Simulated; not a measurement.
# Calculated records

```
Simulated STM of Ta(100)-(3x1) missing row
1.0
     9.93000    0.00000    0.00000
     0.00000    3.31000    0.00000
     0.00000    0.00000   23.62000
Ta
14
Direct
  0.00000 0.00000 0.35986
  0.33333 0.00000 0.35986
  0.66667 0.00000 0.35986
  0.16667 0.50000 0.42993
  0.50000 0.50000 0.42993
  0.83333 0.50000 0.42993
  0.99705 0.00000 0.49934
  0.33628 0.00000 0.49934
  0.66667 0.00000 0.50112
  0.16667 0.50000 0.56682
  0.50109 0.50000 0.57373
  0.83224 0.50000 0.57373
  0.00934 0.00000 0.63140
  0.32400 0.00000 0.63140
# method: plane-wave DFT, PBE, built-in PAW; Tersoff-Hamann images (and 3 further levels or steps)
# program: unnamed code
# settings of one run: cutoff 420 eV, 6×18×1 k-mesh, Fermi-Dirac occupations, smearing width 0.05 eV, surface Ta(100)-(3x1) missing row, biases (-0.1, -0.5, -1, 0.1, 0.5, 1) V, heights (2.5, 4) Å, PAW set soft 2
# cost: 6 runs, 18 min in all on 4 threads of Arm Neoverse V1, shared host (the runs of this entry)
# notes: The program’s warnings: xc potential rough in thin density. Windows of 0.1 eV or less hold few states of the mesh, so their images are sensitive to sampling. The in-plane cell was held at the value typed in, not relaxed. Spin-orbit coupling is left out, which matters for the bands of elements this heavy.
# work function: 3.80 eV
# filled states, sample bias -0.1 V, setpoint the mean density at 4 Å: corrugation 0.99 Å, highest over Ta
# filled states, sample bias -0.5 V, setpoint the mean density at 4 Å: corrugation 0.99 Å, highest 1.2 Å off the nearest upper atom (Ta)
# filled states, sample bias -1 V, setpoint the mean density at 4 Å: corrugation 0.92 Å, highest 1.0 Å off the nearest upper atom (Ta)
# empty states, sample bias +0.1 V, setpoint the mean density at 4 Å: corrugation 1.7 Å, highest over Ta
# empty states, sample bias +0.5 V, setpoint the mean density at 4 Å: corrugation 1.9 Å, highest over Ta
# empty states, sample bias +1 V, setpoint the mean density at 4 Å: corrugation 1.7 Å, highest 1.6 Å off the nearest upper atom (Ta)
```

[Logs are printed without paths, hosts, clocks, repeated set-up lines and the standing remarks that a program may print on its own settings, such as how far it seeks lower states.]

[Hosts, paths, dates, database ids (printed as entryN), source tags and the programs' standing remarks are cut or masked in the printed files.]
